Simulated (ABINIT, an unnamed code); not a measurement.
Records of electronic-structure calculations.

**PtSe2 (Fm-3m): zone-centre phonons**

The structure is cubic, space group Fm-3m (No. 225). The conventional cell has a = 6.162 Å, b = 6.162 Å, c = 6.162 Å, α = 90.00°, β = 90.00°, γ = 90.00°. Pt has 8 Se at 2.67 Å nearest. Se has 4 Pt at 2.67 Å nearest. Farther neighbours and most contacts between anions are not listed.

```xyz
3
Lattice="0.0000 3.0811 3.0811 3.0811 0.0000 3.0811 3.0811 3.0811 0.0000" Properties=species:S:1:pos:R:3 pbc="T T T"
Pt    0.0000    0.0000    0.0000
Se    1.5405    1.5405    1.5405
Se    4.6216    4.6216    4.6216
```

- method: DFT LDA, scalar-relativistic, plane waves, JTH PAW pseudopotentials
- program: ABINIT 10.8.3
- settings of one run: cutoff 24 Ha, 10×10×10 k-mesh, ecutsm 3 Ha, nonlocal form spherical harmonics, Gaussian occupations, smearing width 0.01 Ha, q point (0, 0, 0), tolvrs 1.00e-10
- notes: The structure was built from a prototype and need not be the compound’s stable phase. These are harmonic frequencies at zero temperature: anharmonic shifts and linewidths and thermal expansion are left out. Spin-orbit coupling is left out, which can matter for the heavy elements here. In a metal the frequencies hang on the k mesh and the smearing, most of all near Kohn anomalies.
- space group after relaxation: Fm-3m
- volume per atom: 19.5 Å³
- highest optical zone-centre mode (no LO-TO term): 97.1 cm⁻¹
- lowest optical zone-centre mode: -6.19 cm⁻¹
- imaginary optical modes at the zone centre (no q mesh in this session): slight, 6.2i cm⁻¹ at most

At the LDA level the optical modes of PtSe2 (Fm-3m) at the zone centre run from 6i to 97 cm⁻¹. The lowest optical mode, -6.2 cm⁻¹, is so soft that its value and sign are not settled by this run.

Wall times in the study that this comes from, which may hold more runs than are used here (LDA, PtSe2, 3 atoms), on shared hosts:

| program | run | k-mesh | cutoff | hardware | runs | wall time |
| --- | --- | --- | --- | --- | --- | --- |
| unnamed code | SCF | 6×6×6 | 420 eV | 4 threads of Arm Neoverse V2 | 1 | 0.55 s |
| unnamed code | cell relaxation | 10×10×10 | 420 eV | 4 threads of Arm Neoverse V2 | 1 | 5.5 s |

Each time is that of one step. Some steps read the files of earlier runs, which need not all be listed here.

[Host names and launcher messages were left out of these logs when they were recorded.]

[Logs are printed without paths, hosts, clocks, repeated set-up lines and the standing remarks that a program may print on its own settings, such as how far it seeks lower states.]

[Hosts, paths, dates, database ids (printed as entryN), source tags and the programs' standing remarks are cut or masked in the printed files.]
